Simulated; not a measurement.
# Simulated STM of Au(110) with every second atom of each close-packed row removed, part 3 of 3

Wanted: filled- and empty-state images of Au(110) with every second atom of each close-packed row removed.

Plane-wave DFT, PBE, built-in PAW (the session's first sound run).

So far. Step 2 (Relaxation): The work function of the upper face is 4.99 eV.

## 3. Images and spectra (continued)

Level of this step: plane-wave DFT, PBE, built-in PAW; Tersoff-Hamann images.

Band density in the cb plane at fractional x = 0.000, with atoms of Au within 0.2 Å of it.

Ten steps, logarithmic in the rise over the least value, from '0' (0.00 Å⁻³) to '9' (0.19 Å⁻³), each cell a mean:
```
00000000134677987525789987347887876421000000
00000000124565774324567764235555665321000000
00000000123444553323344433223334543210000000
00000000112344443222333333222233332100000000
00000000113445554322334444322222211000000000
00000000123455664322356765322211110000000000
00000000123555885422467876432111100000000000
00000000123555885422467975432111000000000000
00000000123455775322467775422111100000000000
00000000123455654322345654322222111000000000
00000000112344443222333443222223221100000000
00000000123444443222333333222334433210000000
00000000123455664323456643223445554310000000
00000000124666885424678876336776775321000000
00000000134688998635899998448998886421000000
```
Columns run along c (16.0 Å, from fractional 0.14 to 0.85 of the cell), rows up along b (5.8 Å). Atoms in or near the plane, at fractional coordinates: Au at (0.37, 0.00), Au at (0.37, 0.50), Au at (0.50, 0.00), Au at (0.51, 0.50), Au at (0.63, 0.00).

By hand: a state at energy E under a flat barrier decays with κ = 0.512 √(barrier in eV) Å⁻¹. For the window at +0.05 V the mean barrier is 4.99 − (+0.03) = 4.96 eV, so κ = 1.14 Å⁻¹ for states at the zone centre; the fit gives 1.25 Å⁻¹. It is larger, as for states with momentum along the surface, which decay faster.

Over the biases and setpoints the corrugation runs from 0.48 to 1.2 Å.

## 4. The same run with other settings

A run with a changed input: it repeats the earlier run that gave the images with kpoints.mp_grid.grid from [14, 10, 1] to [4, 3, 1]; its output block differs too.

input.yaml reads:

```yaml
crystal:
  lattice:
    - [4.08, 0.0, 0.0]
    - [0.0, 5.7699913345, 0.0]
    - [0.0, 0.0, 22.7699913345]
  atoms:
    - { symbol: Au, position: [0.0, 0.0, 0.3732983415] }
    - { symbol: Au, position: [0.0, 0.5, 0.3732983415] }
    - { symbol: Au, position: [0.5, 0.25, 0.4366491707] }
    - { symbol: Au, position: [0.5, 0.75, 0.4366491707] }
    - { symbol: Au, position: [0.0, 0.0, 0.5026573454] }
    - { symbol: Au, position: [0.0, 0.5, 0.509133717] }
    - { symbol: Au, position: [0.5, 0.2560667507, 0.5729663037] }
    - { symbol: Au, position: [0.5, 0.7439332493, 0.5729663037] }
    - { symbol: Au, position: [0.0, 0.0, 0.6255764271] }
kpoints:
  mp_grid: { grid: [4, 3, 1] }
hamiltonian:
  xc: pbe
scf:
  occupations: { method: fermi_dirac, width: 0.05 }
  convergence: { dr2_threshold: 1.0e-09 }
  n_extra_bands: 20
efield:
  axis: 3
  dipole_correction: true
  ramp_position: 0.97
  ramp_width: 0.06
output:
  band_densities: [{ e_range: [-0.4, 0] }, { e_range: [0, 0.4] }]
  write_potential: true
  write_density: true
  volumetric_format: npy
```

The run is started by

```sh
$ dft run input.yaml --threads 4 --pin off --max-ram 6144MiB --backend cpu --events-out ev --progress --plain --runs-dir out
```

Numbers of over 12 decimals in the logs are rounded to 6 here.

The program printed:

```text
[...]
Crystal: 9 atoms, lattice volume = 536.041 Å³
Basis set: ecut = 420 eV, 10483 PW (Γ)
Bands: 106, of which v1, the nominal top of the filled ones, is band 86 counted from 1 (85 counted from 0)
Symmetry: 4 space group operations
[...]
k-points: 6 of 12
[...]
SCF iter   1: F=—  HF=-118341.142068 eV  |F-HF|=—  |Δ(HF+E_count)|=         —  Δρ=2.58e-3  dr2=1.62e-1  ethr=1.77e-3  p=-0.000 e·Å  D=-1.82e-5 V/Å  ΔV_dip=0.00 eV  dr2_dipole=9.11e-3  V_vac-E_F(+/−)=4.71/4.71 eV  ⟨swp⟩=7.0  Hψ=2623  notcnv=0  defer=33
[...]
SCF iter  12: F=-118341.147383 eV  HF=-118341.147383 eV  |F-HF|=1.64e-9  |Δ(HF+E_count)|=   9.97e-9  Δρ=3.25e-7  dr2=7.06e-10  ethr=1.00e-12  p=0.007 e·Å  D=2.31e-3 V/Å  ΔV_dip=-0.05 eV  dr2_dipole=1.63e-11  V_vac-E_F(+/−)=4.97/5.03 eV  ⟨swp⟩=16.0  Hψ=3139  notcnv=0
SCF 1 converged in 12 iterations: F = -118341.147383 eV  dr2 = 7.06e-10
[...]
SCF converged after 12 iterations
Free energy (F): -118341.147383 eV
[...]
Internal energy: -118341.108252 eV  (E = F + TS)
E sigma→0 (E₀):  -118341.127818 eV
Entropy (-TS):   -0.039131 eV (-4.348 meV/atom)
Fermi energy:    2.246556 eV
Dipole field:    D = 0.002312 V/Å  (p = 0.006848 e·Å, saw-weighted, corrected)
Work function:   Φ+ = 4.9737 eV   Φ− = 5.0263 eV
[...]
--- Band table (eV; the first three rows and the last of 6) ---
  k-point 0: bands = [... 82 lower, 1.0462, 1.1198, 2.4079, 2.5489, 2.9165, 3.5090, 3.7555, 5.0639, ... 16 higher]
  k-point 1: bands = [... 82 lower, 0.5149, 0.6429, 0.9506, 1.5500, 2.7721, 3.9681, 5.5281, 5.9111, ... 16 higher]
  k-point 2: bands = [... 82 lower, 0.7748, 1.3209, 2.1576, 2.7750, 2.7954, 3.6546, 4.4403, 4.4761, ... 16 higher]
  k-point 5: bands = [... 82 lower, 0.7660, 1.6045, 1.6683, 1.8363, 2.1748, 3.2132, 3.3754, 3.8016, ... 16 higher]
--- Band densities, each state counted as filled ---
  window                                       electrons  max residual (eV)  cut levels
  e_range: [-0.4, 0]                            0.666667             2.4e-6           0
  e_range: [0, 0.4]                             1.000000             3.8e-6           0
```

The job ended after 11 s (4 threads of Intel Xeon 6975P-C (Granite Rapids), shared host; peak memory 1.4 GiB; 42 s of CPU time).

```tsv
quantity	this run	earlier run	difference
work function, upper face (eV)	4.974	4.985	-0.012
work function, lower face (eV)	5.026	5.035	-0.0086
dipole along the normal (e·Å)	0.006848	0.006452	4.0e-4
decay constant at -0.4 V (Å⁻¹)	1.271	1.257	0.014
decay constant at +0.4 V (Å⁻¹)	1.217	1.245	-0.028
corrugation at +0.4 V, setpoint from 3 Å (Å)	0.9970	0.9285	0.068
```

What moves beyond 0.01 in its unit (for the dipole 0.5 % and 5e-5 e·Å, for corrugations under 0.1 Å a tenth of their size): dipole along the normal (+0.000396 e·Å), corrugation at +0.4 V, setpoint from 3 Å (+0.0685 Å), decay constant at +0.4 V (-0.0283 Å⁻¹), decay constant at -0.4 V (+0.0143 Å⁻¹) and work function, upper face (-0.0116 eV).

The change shows in the results, which are not taken further.

## 5. The same run with other settings: efield.amplitude = 0.3

Another changed input: it repeats the earlier run that gave the images with efield.amplitude to 0.3; its output block differs too.

input.yaml: that of step 4 with these lines changed.

```diff
@@ -16,3 +16,3 @@
 kpoints:
-  mp_grid: { grid: [4, 3, 1] }
+  mp_grid: { grid: [14, 10, 1] }
 hamiltonian:
@@ -28,2 +28,3 @@
   ramp_width: 0.06
+  amplitude: 0.3
 output:
```

The program printed:

```text
[...]
Crystal: 9 atoms, lattice volume = 536.041 Å³
Basis set: ecut = 420 eV, 10483 PW (Γ)
Bands: 106, of which v1, the nominal top of the filled ones, is band 86 counted from 1 (85 counted from 0)
Symmetry: 4 space group operations
[...]
k-points: 48 of 140
[...]
SCF iter   1: F=—  HF=-118343.184108 eV  |F-HF|=—  |Δ(HF+E_count)|=         —  Δρ=3.34e-2  dr2=7.25e0  ethr=3.10e-3  p=0.301 e·Å  D=1.02e-1 V/Å  ΔV_dip=-2.31 eV  dr2_dipole=5.85e-3  V_vac-E_F(+/−)=6.36/2.45 eV  ⟨swp⟩=7.1  Hψ=21312  notcnv=0  defer=191
[...]
SCF iter  12: F=-118341.208785 eV  HF=-118341.208785 eV  |F-HF|=1.08e-9  |Δ(HF+E_count)|=   4.13e-9  Δρ=2.23e-7  dr2=2.40e-10  ethr=1.00e-12  p=0.322 e·Å  D=1.09e-1 V/Å  ΔV_dip=-2.47 eV  dr2_dipole=1.08e-11  V_vac-E_F(+/−)=6.85/3.10 eV  ⟨swp⟩=16.1  Hψ=19947  notcnv=0
SCF 1 converged in 12 iterations: F = -118341.208785 eV  dr2 = 2.40e-10
[...]
SCF converged after 12 iterations
Free energy (F): -118341.208785 eV
[...]
Internal energy: -118341.182132 eV  (E = F + TS)
E sigma→0 (E₀):  -118341.195458 eV
Entropy (-TS):   -0.026653 eV (-2.961 meV/atom)
Fermi energy:    2.195805 eV
Dipole field:    D = 0.108595 V/Å  (p = 0.321698 e·Å, saw-weighted, corrected)
Work function:   not extracted (applied field tilts the vacuum); planar V_es + V_field profile in the machine report
[...]
--- Band table (eV; the first three rows and the last of 48) ---
  k-point 0: bands = [... 82 lower, 1.0040, 1.0854, 2.3878, 2.5459, 2.8807, 3.4694, 3.7477, 5.0502, ... 16 higher]
  k-point 1: bands = [... 82 lower, 0.9782, 1.0776, 1.6939, 2.2027, 3.1006, 3.6578, 4.3150, 4.8856, ... 16 higher]
  k-point 2: bands = [... 82 lower, 0.8948, 0.9336, 1.0212, 1.5071, 3.1704, 3.9344, 4.5566, 5.6889, ... 16 higher]
  k-point 47: bands = [... 82 lower, 1.0930, 1.1239, 1.1803, 2.2133, 2.4108, 2.6477, 2.9841, 3.8628, ... 16 higher]
--- Band densities, each state counted as filled ---
  window                                       electrons  max residual (eV)  cut levels
  e_range: [-0.4, 0]                            0.971429             2.4e-6           0
  e_range: [0, 0.4]                             1.214286             2.0e-5           0
```

Run time: 87 s. Hardware: 4 threads; peak memory 3.2 GiB; 5.6 min of CPU time.

This step gave:

```
energy at zero smearing  : -118341.1955 eV
dipole along the normal  : 0.3217 e·Å
decay constant at -0.4 V : 1.366 Å⁻¹
decay constant at +0.4 V : 1.355 Å⁻¹
```

Tip height over the top atom over a1 and a2. Constant current at the density 2.464e-05 e/Å^3, sample bias -0.4 V.

Ten even steps from '_' (2.23 Å) to '@' (3.35 Å):
```
@@@@@@@@@@@@@@@@@@%%%%%%%%%%%%%%%%%%%%%%%%%%@@@@@@@@@@@@@@@@
@@@@@@@@@@@@@@%%%%%%%%%%##############%%%%%%%%%%@@@@@@@@@@@@
%%%%%%%%%%%%%%%%%%##########################%%%%%%%%%%%%%%%%
%%%%%%%%############**********************############%%%%%%
####****************++++++++++++++++++++++****************##
++++++++++++++++++==========================++++++++++++++++
======--------------------------------------------------====
::::::::::::::::::::::::::::::::::::::::::::::::::::::::::::
____________......................................__________
______________________..................____________________
____________......................................__________
::::::::::::::::::::::::::::::::::::::::::::::::::::::::::::
======--------------------------------------------------====
++++++++++++++++++==========================++++++++++++++++
####****************++++++++++++++++++++++****************##
%%%%%%%%############**********************############%%%%%%
%%%%%%%%%%%%%%%%%%##########################%%%%%%%%%%%%%%%%
@@@@@@@@@@@@@@%%%%%%%%%%##############%%%%%%%%%%@@@@@@@@@@@@
@@@@@@@@@@@@@@@@@@%%%%%%%%%%%%%%%%%%%%%%%%%%@@@@@@@@@@@@@@@@
@@@@@@@@@@@@@@@@@@%%%%%%%%%%%%%%%%%%%%%%%%%%@@@@@@@@@@@@@@@@
```
Columns: a1 from 0 to 0.967; rows upwards: a2 from 0 to 0.95.

Tip height over the top atom over a1 and a2. Constant current at the density 2.827e-05 e/Å^3, sample bias +0.4 V.

Values in Å, 12 rows by 16 columns, each cell a mean:
```
3.31 3.30 3.27 3.24 3.20 3.15 3.11 3.08 3.08 3.09 3.13 3.17 3.22 3.26 3.29 3.30
3.22 3.21 3.19 3.16 3.12 3.07 3.04 3.01 3.00 3.02 3.05 3.09 3.14 3.17 3.20 3.22
3.08 3.07 3.05 3.02 2.99 2.95 2.92 2.90 2.89 2.90 2.93 2.97 3.00 3.04 3.06 3.08
2.85 2.84 2.83 2.81 2.79 2.76 2.74 2.73 2.73 2.74 2.75 2.77 2.80 2.82 2.84 2.85
2.62 2.62 2.61 2.61 2.60 2.60 2.59 2.59 2.59 2.59 2.60 2.60 2.60 2.61 2.61 2.62
2.46 2.46 2.47 2.48 2.49 2.50 2.51 2.51 2.52 2.51 2.51 2.50 2.48 2.47 2.46 2.46
2.54 2.54 2.54 2.54 2.54 2.55 2.55 2.55 2.55 2.55 2.55 2.55 2.54 2.54 2.54 2.54
2.76 2.76 2.75 2.73 2.71 2.70 2.68 2.68 2.67 2.68 2.69 2.70 2.72 2.74 2.75 2.76
2.99 2.98 2.96 2.93 2.90 2.87 2.84 2.82 2.82 2.83 2.85 2.89 2.92 2.95 2.97 2.98
3.18 3.17 3.15 3.11 3.08 3.03 3.00 2.97 2.97 2.98 3.01 3.05 3.09 3.13 3.16 3.17
3.28 3.27 3.25 3.21 3.17 3.13 3.09 3.06 3.05 3.07 3.11 3.15 3.19 3.23 3.26 3.28
3.33 3.32 3.29 3.26 3.22 3.17 3.13 3.10 3.09 3.11 3.15 3.19 3.24 3.28 3.31 3.32
```
Columns: a1 from 0 to 0.967; rows upwards: a2 from 0 to 0.95.

```tsv
quantity	this run	earlier run	difference
dipole along the normal (e·Å)	0.3217	0.006452	0.32
decay constant at -0.4 V (Å⁻¹)	1.366	1.257	0.11
corrugation at -0.4 V, setpoint from 3 Å (Å)	1.115	1.168	-0.053
decay constant at +0.4 V (Å⁻¹)	1.355	1.245	0.11
corrugation at +0.4 V, setpoint from 3 Å (Å)	0.8947	0.9285	-0.034
```

The applied field differs between the two, so the dipoles differ in any case.

Besides the dipole, what moves beyond 0.01 in its unit (for the dipole 0.5 % and 5e-5 e·Å, for corrugations under 0.1 Å a tenth of their size): decay constant at +0.4 V (+0.11 Å⁻¹), decay constant at -0.4 V (+0.109 Å⁻¹), corrugation at -0.4 V, setpoint from 3 Å (-0.0531 Å) and corrugation at +0.4 V, setpoint from 3 Å (-0.0338 Å).

## 6. Outcome

| Property | Result |
| --- | --- |
| work function | 4.99 eV |
| filled states, sample bias -0.05 V, setpoint the mean density at 3 Å | corrugation 1.0 Å, highest over Au |
| filled states, sample bias -0.05 V, setpoint the mean density at 5 Å | corrugation 0.48 Å, highest 1.5 Å off the nearest upper atom (Au) |
| filled states, sample bias -0.4 V, setpoint the mean density at 3 Å | corrugation 1.2 Å, highest over Au |
| filled states, sample bias -0.4 V, setpoint the mean density at 5 Å | corrugation 0.63 Å, highest over Au |
| filled states, sample bias -1.2 V, setpoint the mean density at 3 Å | corrugation 1.1 Å, highest over Au |
| filled states, sample bias -1.2 V, setpoint the mean density at 5 Å | corrugation 0.56 Å, highest over Au |
| empty states, sample bias +0.05 V, setpoint the mean density at 3 Å | corrugation 1.00 Å, highest over Au |
| empty states, sample bias +0.05 V, setpoint the mean density at 5 Å | corrugation 0.50 Å, highest over Au |
| empty states, sample bias +0.4 V, setpoint the mean density at 3 Å | corrugation 0.93 Å, highest over Au |
| empty states, sample bias +0.4 V, setpoint the mean density at 5 Å | corrugation 0.56 Å, highest over Au |
| empty states, sample bias +1.2 V, setpoint the mean density at 3 Å | corrugation 1.1 Å, highest over Au |
| empty states, sample bias +1.2 V, setpoint the mean density at 5 Å | corrugation 0.60 Å, highest over Au |

**Reading.** The bright spots lie over Au or, by bias and height, over a site between the upper atoms in the filled states and over Au in the empty states, with corrugations from 0.48 to 1.2 Å. Between 3 and 5 Å the density falls as exp(−2κz) with κ from 1.11 to 1.29 Å⁻¹, so the current drops by a factor of 9.3 to 13 per ångström. Windows of 0.1 eV or less hold few states of the mesh, so their images are sensitive to sampling. The Tersoff-Hamann model takes an s-wave tip and leaves out forces between tip and sample. The in-plane cell was held at the value typed in, not relaxed. Spin-orbit coupling is left out, which matters for the bands of elements this heavy.

[Logs are printed without paths, hosts, clocks, repeated set-up lines and the standing remarks that a program may print on its own settings, such as how far it seeks lower states.]

[Hosts, paths, dates, database ids (printed as entryN), source tags and the programs' standing remarks are cut or masked in the printed files.]
